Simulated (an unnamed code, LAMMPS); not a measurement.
# Ionic liquid ethylammonium Br- at 410 K (144 atoms): cheaper and dearer calculations compared, part 2 of 4

One fixed geometry of ionic liquid ethylammonium Br- at 410 K (144 atoms) is solved on a ladder of settings. A setting counts as converged where the r.m.s. difference of forces stays under 1 % of the r.m.s. force.

unnamed code; Kohn-Sham DFT, PBE+D3(BJ), PAW (set soft_2), plane waves.

The cell: 24 C, 12 N, 96 H and 12 Br. The network of contacts between molecules at the start is that of the classical potential that made the cell. The density was typed from a rule of thumb and may lie off the real one at this temperature. Only the Γ point is sampled in the main run, in a cell whose shortest periodic width is 12 Å.

So far. Step 4 (Support functions low): Forces differ from the reference by 7.0 meV/Å r.m.s., 0.64 % of their size, within a tolerance of 1 %; the energy by -3.3 meV/atom and the pressure by -0.030 GPa. It took 78 s and 11 cycles; the reference's time can't be set against it, since the two runs asked for unlike analyses.

## Step 5: JTH PAW set (1320 eV)

The potentials are swapped, which tests an error that a higher cutoff doesn't remove. Both sets freeze the same number of core electrons. Besides, the cutoff goes from 420 to 1320 eV.

This step: Kohn-Sham DFT, PBE+D3(BJ), PAW (jth set), plane waves (unnamed code).

The input, input.yaml:

```yaml
crystal:
  lattice:
    - [11.65456, 0.0, 0.0]
    - [0.0, 11.65456, 0.0]
    - [0.0, 0.0, 11.65456]
  atoms:
    [... the 144 atom lines of step 3 ...]
kpoints:
  mp_grid: { grid: [1, 1, 1] }
hamiltonian:
  xc: pbe
  dispersion: d3bj
  pseudopotentials: { kind: paw, source: jth }
scf:
  occupations: { method: fixed }
output:
  forces: true
  stress: true
  populations: intrinsic
  dos:
    method: { smearing: { sigma: 0.1 } }
    de: 0.1
    projected: { site_lists: { Br: [Br], C: [C], H: [H], "N": ["N"] } }
  eigenvalues: true
```

The run is started by

```
dft run input.yaml --threads 4 --pin off --max-ram 15872MiB --backend cpu --events-out ev --progress --plain --runs-dir out
```

The program printed:

```text
Warning: <dir> the checks of this C dataset prove no rule for summing its radial tables, as where they were carried onto another mesh than they were made on, and Gregory's rule is taken, under which a leading mesh point left out moves its sums only by what lay on the interval it spanned. [...]
Warning: <dir> the checks of this N dataset prove no rule for summing its radial tables, as where they were carried onto another mesh than they were made on, and Gregory's rule is taken, under which a leading mesh point left out moves its sums only by what lay on the interval it spanned. [...]
Warning: <dir> the checks of this H dataset prove no rule for summing its radial tables, as where they were carried onto another mesh than they were made on, and Gregory's rule is taken, under which a leading mesh point left out moves its sums only by what lay on the interval it spanned. [...]
Warning: <dir> the checks of this Br dataset prove no rule for summing its radial tables, as where they were carried onto another mesh than they were made on, and Gregory's rule is taken, under which a leading mesh point left out moves its sums only by what lay on the interval it spanned. [...]
[...]
Crystal: 144 atoms, lattice volume = 1583.025 Å³
Basis set: ecut = 1320 eV, 172389 PW (Γ), exchange–correlation on 400×400×400 points (8 copies of the dense FFT grid, shifted against one another)
Bands: 312, of which v1, the nominal top of the filled ones, is band 168 counted from 1 (167 counted from 0)
Symmetry: 1 space group operations
[...]
k-points: 1
[...]
SCF iter   1: F=—  HF=-45620.170813 eV  |F-HF|=—  |Δ(HF+E_count)|=         —  Δρ=9.92e-2  dr2=1.65e2  ethr=3.10e-3  ⟨swp⟩=5.0  Hψ=1718  notcnv=0  defer=138
[...]
SCF iter  10: F=—  HF=-45566.083978 eV  |F-HF|=—  |Δ(HF+E_count)|=   1.52e-6  Δρ=3.51e-6  dr2=2.12e-7  ethr=2.81e-10  ⟨swp⟩=2.0  Hψ=338  notcnv=0  defer=142
SCF iter  11: F=-45566.083978 eV  HF=-45566.083978 eV  |F-HF|=1.30e-8  |Δ(HF+E_count)|=   7.18e-8  Δρ=7.37e-7  dr2=8.93e-9  ethr=2.98e-11  ⟨swp⟩=24.0  Hψ=3213  notcnv=0
SCF 1 converged in 11 iterations: F = -45566.083978 eV  dr2 = 8.93e-9
[...]
SCF converged after 11 iterations
Free energy (F): -45566.083978 eV
[...]
Internal energy: -45566.083978 eV  (E = F + TS)
E sigma→0 (E₀):  -45566.083978 eV
Fermi energy:    0.115789 eV
[...]
Σ components = -45566.083978   (vs F -45566.083978, Δ=0.00e0)
--- Forces (eV/Å), atoms counted from 1 ---
  atom   1  C     -0.68191642     0.08623384    -0.02262189
  atom   2  C     -0.02679470     0.31364428    -0.23376749
  atom   3  N     -0.94012429    -0.29780326    -0.45489084
  atom   4  H     -0.02100169    -0.08897250     0.25361728
[...]
atom 144  Br    -0.13547506     0.00338402     0.03872493
  max |Σ_I F_I| component: 7.80e-5 eV/Å
--- Stress (GPa, compression-positive) ---
        2.288905      -0.636833      -0.178027
       -0.636833       2.419850      -0.596976
       -0.178027      -0.596976       1.491012
  P = ⅓ Tr σ = 2.0666 GPa (20.666 kbar)
--- Band table (eV) ---
[...]
--- intrinsic populations: 144 sites ---
  site symbol       q [e]
     0      C      4.5144
     1      C      4.1845
     2      N      5.4118
[...]
143     Br      7.7362
  spilling = -0.000000 (of n_electrons = 336.000000)
```

Elapsed: 2.8 min, on 4 threads of Arm Neoverse V1, shared host; peak memory 13 GiB.

Notices of the run: radial quadrature taken.

Keys that differ from the reference: hamiltonian.pseudopotentials.kind = "paw" and hamiltonian.pseudopotentials.source = "jth".

Forces differ from the reference by 8.9 meV/Å r.m.s., 0.82 % of their size; the pressure by -0.025 GPa. It took 2.8 min and 11 cycles; the reference's time can't be set against it, since the two runs asked for unlike analyses.

## Step 6: Cutoff 600 eV

A higher cutoff tests whether the basis of the reference is converged. It goes from 420 to 600 eV.

This step: Kohn-Sham DFT, PBE+D3(BJ), PAW (set soft_2), plane waves (unnamed code).

input.yaml, the sections that differ from step 5:

```yaml
hamiltonian:
  xc: pbe
  dispersion: d3bj
output:
  forces: true
  stress: true
  populations: true
  dos:
    method: { smearing: { sigma: 0.08 } }
    de: 0.1
    projected: { site_lists: { Br: [Br], C: [C], H: [H], "N": ["N"] } }
  eigenvalues: true
basis:
  ecutwfc: "600 eV"
# crystal, kpoints, scf: as in step 5
```

The program printed:

```text
[...]
Crystal: 144 atoms, lattice volume = 1583.025 Å³
Basis set: ecut = 600 eV, 52635 PW (Γ), exchange–correlation on 192×192×192 points (8 copies of the dense FFT grid, shifted against one another)
Bands: 312, of which v1, the nominal top of the filled ones, is band 168 counted from 1 (167 counted from 0)
Symmetry: 1 space group operations
[...]
k-points: 1
[...]
SCF iter   1: F=—  HF=-45597.455261 eV  |F-HF|=—  |Δ(HF+E_count)|=         —  Δρ=3.61e-3  dr2=4.11e-1  ethr=1.77e-3  ⟨swp⟩=5.0  Hψ=1141  notcnv=0  defer=140
[...]
SCF iter   8: F=—  HF=-45597.326434 eV  |F-HF|=—  |Δ(HF+E_count)|=   6.32e-7  Δρ=2.68e-6  dr2=1.16e-7  ethr=3.04e-10  ⟨swp⟩=3.0  Hψ=340  notcnv=0  defer=141
SCF iter   9: F=-45597.326434 eV  HF=-45597.326434 eV  |F-HF|=1.01e-8  |Δ(HF+E_count)|=   6.63e-8  Δρ=7.29e-7  dr2=8.76e-9  ethr=2.98e-11  ⟨swp⟩=18.0  Hψ=2587  notcnv=0
SCF 1 converged in 9 iterations: F = -45597.326434 eV  dr2 = 8.76e-9
[...]
SCF converged after 9 iterations
Free energy (F): -45597.326434 eV
[...]
Internal energy: -45597.326434 eV  (E = F + TS)
E sigma→0 (E₀):  -45597.326434 eV
Fermi energy:    0.118540 eV
[...]
Σ components = -45597.326434   (vs F -45597.326434, Δ=0.00e0)
--- Forces (eV/Å), atoms counted from 1 ---
  atom   1  C     -0.66257206     0.06429931    -0.02986766
  atom   2  C     -0.06598339     0.30288899    -0.22357504
  atom   3  N     -0.91905220    -0.26666716    -0.46109207
  atom   4  H     -0.01396689    -0.07903436     0.25698925
[...]
atom 144  Br    -0.13600217     0.00314302     0.03934074
  max |Σ_I F_I| component: 2.84e-5 eV/Å
--- Stress (GPa, compression-positive) ---
        2.290280      -0.631351      -0.186995
       -0.631350       2.423161      -0.592307
       -0.186995      -0.592307       1.470280
  P = ⅓ Tr σ = 2.0612 GPa (20.612 kbar)
--- Band table (eV) ---
[...]
--- Löwdin populations: 144 sites ---
  site symbol       q [e]
     0      C      4.4638
     1      C      4.1326
     2      N      5.3387
[...]
143     Br      7.6883
  spilling = 0.012167 (of n_electrons = 336.000000)
```

It took 29 s on 4 threads; peak memory 2.7 GiB.

Forces differ from the reference by 5.6 meV/Å r.m.s., 0.51 % of their size, within a tolerance of 1 %; the energy by -2.7 meV/atom and the pressure by -0.031 GPa. It took 29 s and 9 cycles; the reference's time can't be set against it, since the two runs asked for unlike analyses.

## Step 7: K-mesh 2×2×2

A denser mesh tests the sampling of the Brillouin zone.

input.yaml, the sections that differ from step 6:

```yaml
kpoints:
  mp_grid: { grid: [2, 2, 2] }
output:
  forces: true
  stress: true
  populations: intrinsic
  dos:
    method: { smearing: { sigma: 0.1 } }
    de: 0.1
    projected: { site_lists: { Br: [Br], C: [C], H: [H], "N": ["N"] } }
  eigenvalues: true
# crystal, hamiltonian, scf: as in step 6
# basis: removed
```

The program printed:

```text
[...]
Crystal: 144 atoms, lattice volume = 1583.025 Å³
Basis set: ecut = 420 eV, 31103 PW (Γ), exchange–correlation on 160×160×160 points (8 copies of the dense FFT grid, shifted against one another)
Bands: 312, of which v1, the nominal top of the filled ones, is band 168 counted from 1 (167 counted from 0)
Symmetry: 1 space group operations
[...]
k-points: 8
[...]
SCF iter   1: F=—  HF=-45597.059366 eV  |F-HF|=—  |Δ(HF+E_count)|=         —  Δρ=3.52e-3  dr2=4.11e-1  ethr=1.77e-3  ⟨swp⟩=5.1  Hψ=9115  notcnv=0  defer=1132
[...]
SCF iter   8: F=—  HF=-45596.925010 eV  |F-HF|=—  |Δ(HF+E_count)|=   6.42e-7  Δρ=2.72e-6  dr2=1.19e-7  ethr=3.09e-10  ⟨swp⟩=3.0  Hψ=2712  notcnv=0  defer=1134
SCF iter   9: F=-45596.925010 eV  HF=-45596.925010 eV  |F-HF|=1.06e-8  |Δ(HF+E_count)|=   6.76e-8  Δρ=7.16e-7  dr2=8.55e-9  ethr=2.98e-11  ⟨swp⟩=18.4  Hψ=20666  notcnv=0
SCF 1 converged in 9 iterations: F = -45596.925010 eV  dr2 = 8.55e-9
[...]
SCF converged after 9 iterations
Free energy (F): -45596.925010 eV
[...]
Internal energy: -45596.925010 eV  (E = F + TS)
E sigma→0 (E₀):  -45596.925010 eV
Fermi energy:    0.124227 eV
[...]
Σ components = -45596.925010   (vs F -45596.925010, Δ=0.00e0)
--- Forces (eV/Å), atoms counted from 1 ---
  atom   1  C     -0.67037528     0.07683329    -0.02735164
  atom   2  C     -0.05465915     0.29661871    -0.22911644
  atom   3  N     -0.92091477    -0.27144968    -0.46462131
  atom   4  H     -0.01900856    -0.08785379     0.25459583
[...]
atom 144  Br    -0.13267291    -0.00099004     0.04219428
  max |Σ_I F_I| component: 1.66e-5 eV/Å
--- Stress (GPa, compression-positive) ---
        2.322571      -0.631423      -0.183320
       -0.631423       2.453858      -0.590676
       -0.183320      -0.590676       1.496964
  P = ⅓ Tr σ = 2.0911 GPa (20.911 kbar)
--- Band table (eV; the first three rows and the last of 8) ---
[...]
--- intrinsic populations: 144 sites ---
  site symbol       q [e]
     0      C      4.5212
     1      C      4.1890
     2      N      5.4121
[...]
143     Br      7.7311
  spilling = -0.000000 (of n_electrons = 336.000000)
```

Run time: 2.7 min. Hardware: 4 threads; peak memory 9.5 GiB; 11 min of CPU time.

Forces differ from the reference by 3.1 meV/Å r.m.s., 0.29 % of their size, well within a tolerance of 1 %; the energy by +0.052 meV/atom and the gap by -0.0052 eV. It took 2.7 min and 9 cycles; the reference's time can't be set against it, since the two runs asked for unlike analyses.

## Step 8: Dispersion D4

One dispersion term is swapped for another; the reference holds D3(BJ). Such a term doesn't depend on the density, so the levels stay.

This step: Kohn-Sham DFT, PBE+D4, PAW (set soft_2), plane waves (unnamed code).

input.yaml, the sections that differ from step 7:

```yaml
kpoints:
  mp_grid: { grid: [1, 1, 1] }
hamiltonian:
  xc: pbe
  dispersion: d4
output:
  forces: true
  stress: true
  populations: true
  dos:
    method: { smearing: { sigma: 0.08 } }
    de: 0.1
    projected: { site_lists: { Br: [Br], C: [C], H: [H], "N": ["N"] } }
  eigenvalues: true
# crystal, scf: as in step 7
```

The program printed:

```text
[...]
Crystal: 144 atoms, lattice volume = 1583.025 Å³
Basis set: ecut = 420 eV, 31103 PW (Γ), exchange–correlation on 160×160×160 points (8 copies of the dense FFT grid, shifted against one another)
Bands: 312, of which v1, the nominal top of the filled ones, is band 168 counted from 1 (167 counted from 0)
Symmetry: 1 space group operations
[...]
k-points: 1
[...]
SCF iter   1: F=—  HF=-45595.806997 eV  |F-HF|=—  |Δ(HF+E_count)|=         —  Δρ=3.52e-3  dr2=4.12e-1  ethr=1.77e-3  ⟨swp⟩=5.0  Hψ=1141  notcnv=0  defer=140
[...]
SCF iter   8: F=—  HF=-45595.672241 eV  |F-HF|=—  |Δ(HF+E_count)|=   6.01e-7  Δρ=2.65e-6  dr2=1.13e-7  ethr=3.03e-10  ⟨swp⟩=3.0  Hψ=340  notcnv=0  defer=141
SCF iter   9: F=-45595.672242 eV  HF=-45595.672242 eV  |F-HF|=9.87e-9  |Δ(HF+E_count)|=   6.39e-8  Δρ=7.28e-7  dr2=8.77e-9  ethr=2.98e-11  ⟨swp⟩=19.0  Hψ=2546  notcnv=0
SCF 1 converged in 9 iterations: F = -45595.672242 eV  dr2 = 8.77e-9
[...]
SCF converged after 9 iterations
Free energy (F): -45595.672242 eV
[...]
Internal energy: -45595.672242 eV  (E = F + TS)
E sigma→0 (E₀):  -45595.672242 eV
Fermi energy:    0.119035 eV
[...]
Σ components = -45595.672242   (vs F -45595.672242, Δ=0.00e0)
--- Forces (eV/Å), atoms counted from 1 ---
  atom   1  C     -0.67362724     0.07743216    -0.02542203
  atom   2  C     -0.05165085     0.30629801    -0.22680240
  atom   3  N     -0.91604698    -0.26004112    -0.46166243
  atom   4  H     -0.01832738    -0.08754068     0.25444946
[...]
atom 144  Br    -0.12747740    -0.00477011     0.04725657
  max |Σ_I F_I| component: 2.28e-5 eV/Å
--- Stress (GPa, compression-positive) ---
        2.446730      -0.634565      -0.190748
       -0.634565       2.581331      -0.590871
       -0.190748      -0.590871       1.624701
  P = ⅓ Tr σ = 2.2176 GPa (22.176 kbar)
--- Band table (eV) ---
[...]
--- Löwdin populations: 144 sites ---
  site symbol       q [e]
     0      C      4.4640
     1      C      4.1326
     2      N      5.3390
[...]
143     Br      7.6883
  spilling = 0.012169 (of n_electrons = 336.000000)
```

Run time: 21 s. Hardware: 4 threads; peak memory 1.7 GiB; 79 s of CPU time.

Forces differ from the reference by 6.3 meV/Å r.m.s., 0.58 % of their size; the pressure by +0.13 GPa.

## Step 9: Support functions high

With localised support functions most steps grow linearly with size, though the diagonalisation grows faster unless the density matrix is cut; this run measures error and cost at this size.

This step: Kohn-Sham DFT, PBE+D3(BJ), PAW (set soft_2), localised support functions (high) (unnamed code).

input.yaml, the sections that differ from step 8:

```yaml
hamiltonian:
  xc: pbe
  dispersion: d3bj
scf:
  occupations: { method: fixed }
  eigensolver: { kind: { support_functions: { accuracy: high } } }
  max_iter: 150
output:
  forces: true
  stress: true
  populations: true
  dos:
    method: { smearing: { sigma: 0.1 } }
    de: 0.1
    projected: { site_lists: { Br: [Br], C: [C], H: [H], "N": ["N"] } }
  eigenvalues: true
# crystal, kpoints: as in step 8
```

The program printed:

```text
[...]
Crystal: 144 atoms, lattice volume = 1583.025 Å³
Basis set: ecut = 420 eV, 31103 PW (Γ), exchange–correlation on 180×180×180 points (8 copies of the dense FFT grid, shifted against one another)
Bands: 202, of which v1, the nominal top of the filled ones, is band 168 counted from 1 (167 counted from 0)
Symmetry: 1 space group operations
k-points: 1
[...]
SCF iter   1: F=—  HF=-45612.239564 eV  |F-HF|=—  |Δ(HF+E_count)|=         —  Δρ=9.18e-2  dr2=1.59e2  ethr=1.00e-1
[...]
SCF iter  16: F=—  HF=-45597.414310 eV  |F-HF|=—  |Δ(HF+E_count)|=   5.72e-4  Δρ=1.55e-6  dr2=4.29e-8  ethr=8.58e-12
SCF iter  17: F=-45597.414673 eV  HF=-45597.414673 eV  |F-HF|=1.19e-9  |Δ(HF+E_count)|=   3.63e-4  Δρ=7.37e-7  dr2=1.08e-8  ethr=8.58e-12
SCF 1 converged in 17 iterations: F = -45597.418036 eV  dr2 = 1.08e-8
[...]
SCF converged after 17 iterations
[...]
Free energy (F): -45597.418036 eV
[...]
Internal energy: -45597.418036 eV  (E = F + TS)
E sigma→0 (E₀):  -45597.418036 eV
Fermi energy:    0.118437 eV
[...]
Σ components = -45597.418036   (vs F -45597.418036, Δ=0.00e0)
--- Forces (eV/Å), atoms counted from 1 ---
  atom   1  C     -0.66266650     0.06436388    -0.02982285
  atom   2  C     -0.06608898     0.30307899    -0.22374171
  atom   3  N     -0.91792286    -0.26611941    -0.46148773
  atom   4  H     -0.01354885    -0.07797795     0.25735324
[...]
atom 144  Br    -0.13596216     0.00306195     0.03924357
  max |Σ_I F_I| component: 5.58e-4 eV/Å
--- Stress (GPa, compression-positive) ---
        2.282623      -0.631444      -0.187931
       -0.631444       2.415060      -0.591899
       -0.187932      -0.591899       1.461088
  P = ⅓ Tr σ = 2.0529 GPa (20.529 kbar)
--- Band table (eV) ---
[...]
--- Löwdin populations: 144 sites ---
  site symbol       q [e]
     0      C      4.4638
     1      C      4.1326
     2      N      5.3387
[...]
143     Br      7.6883
  spilling = 0.012168 (of n_electrons = 336.000000)
[...]
```

It took 3.8 min on 4 threads; peak memory 4.5 GiB.

Keys that differ from the reference: support_functions.accuracy = "high" and scf.max_iter = 150.

Forces differ from the reference by 6.6 meV/Å r.m.s., 0.60 % of their size, within a tolerance of 1 %; the energy by -3.4 meV/atom and the pressure by -0.039 GPa. It took 3.8 min and 17 cycles; the reference's time can't be set against it, since the two runs asked for unlike analyses.

## Step 10: Functional r2SCAN+D3(BJ) (500 eV)

The meta-GGA r2SCAN uses the kinetic energy density as well as the density and its gradient. Besides, the parameters of the dispersion term change with the functional and the cutoff goes from 420 to 500 eV.

This step: Kohn-Sham DFT, r2SCAN+D3(BJ), PAW (set soft_2), plane waves (unnamed code).

input.yaml, the sections that differ from step 9:

```yaml
hamiltonian:
  xc: r2scan
  dispersion: d3bj
scf:
  occupations: { method: fixed }
output:
  forces: true
  stress: true
  populations: intrinsic
  dos:
    method: { smearing: { sigma: 0.08 } }
    de: 0.1
    projected: { site_lists: { Br: [Br], C: [C], H: [H], "N": ["N"] } }
  eigenvalues: true
# crystal, kpoints: as in step 9
```

The program printed:

```text
Warning: the engine holds no damping parameters fitted to this dispersion correction and functional, so the run takes those fitted to r2scan beside the three-body term, which d3bj leaves out (hamiltonian.dispersion, under Limitations)
[...]
Crystal: 144 atoms, lattice volume = 1583.025 Å³
Basis set: ecut = 500 eV, 40243 PW (Γ), exchange–correlation on 360×360×360 points (64 copies of the dense FFT grid, shifted against one another)
Bands: 312, of which v1, the nominal top of the filled ones, is band 168 counted from 1 (167 counted from 0)
Symmetry: 1 space group operations
[...]
k-points: 1
[...]
SCF iter   1: F=—  HF=-45748.416756 eV  |F-HF|=—  |Δ(HF+E_count)|=         —  Δρ=5.07e-3  dr2=6.08e-1  dr2_τ=8.54e0  ethr=1.77e-3  ⟨swp⟩=5.0  Hψ=1137  notcnv=0  defer=141
[...]
SCF iter   8: F=—  HF=-45745.550627 eV  |F-HF|=—  |Δ(HF+E_count)|=   4.13e-7  Δρ=2.64e-6  dr2=1.06e-7  dr2_τ=1.43e-8  ethr=3.72e-10  ⟨swp⟩=3.0  Hψ=338  notcnv=0  defer=142
SCF iter   9: F=-45745.550627 eV  HF=-45745.550627 eV  |F-HF|=4.05e-9  |Δ(HF+E_count)|=   7.34e-8  Δρ=8.66e-7  dr2=1.19e-8  dr2_τ=1.75e-9  ethr=2.98e-11  ⟨swp⟩=20.0  Hψ=2584  notcnv=0
SCF 1 converged in 9 iterations: F = -45745.550627 eV  dr2 = 1.19e-8
[...]
SCF converged after 9 iterations
Free energy (F): -45745.550627 eV
[...]
Internal energy: -45745.550627 eV  (E = F + TS)
E sigma→0 (E₀):  -45745.550627 eV
Fermi energy:    -0.234989 eV
[...]
Σ components = -45745.550627   (vs F -45745.550627, Δ=0.00e0)
--- Forces (eV/Å), atoms counted from 1 ---
  atom   1  C     -0.57909948     0.04688765    -0.04555838
  atom   2  C     -0.20124453     0.25786464    -0.21535164
  atom   3  N     -0.77792601    -0.12495001    -0.56402665
  atom   4  H      0.08472896     0.07845204     0.32170862
[...]
atom 144  Br    -0.12299066     0.01476874     0.03095335
  max |Σ_I F_I| component: 3.77e-5 eV/Å
--- Stress (GPa, compression-positive) ---
        1.146495      -0.650675      -0.242307
       -0.650674       1.254295      -0.607732
       -0.242307      -0.607733       0.198877
  P = ⅓ Tr σ = 0.8666 GPa (8.666 kbar)
--- Band table (eV) ---
[...]
--- intrinsic populations: 144 sites ---
  site symbol       q [e]
     0      C      4.5158
     1      C      4.1752
     2      N      5.4261
[...]
143     Br      7.7491
  spilling = -0.000000 (of n_electrons = 336.000000)
```

Run time: 56 s. Hardware: 4 threads; peak memory 4.1 GiB.

Notices of the run: dispersion damping borrowed.

Forces differ from the reference by 154 meV/Å r.m.s., 14 % of their size; the pressure by -1.2 GPa and the gap by +0.49 eV. It took 56 s and 9 cycles; the reference's time can't be set against it, since the two runs asked for unlike analyses.

(Continued in part 3 of 4.)

[Logs are printed without paths, hosts, clocks, repeated set-up lines and the standing remarks that a program may print on its own settings, such as how far it seeks lower states.]

[Hosts, paths, dates, database ids (printed as entryN), source tags and the programs' standing remarks are cut or masked in the printed files.]
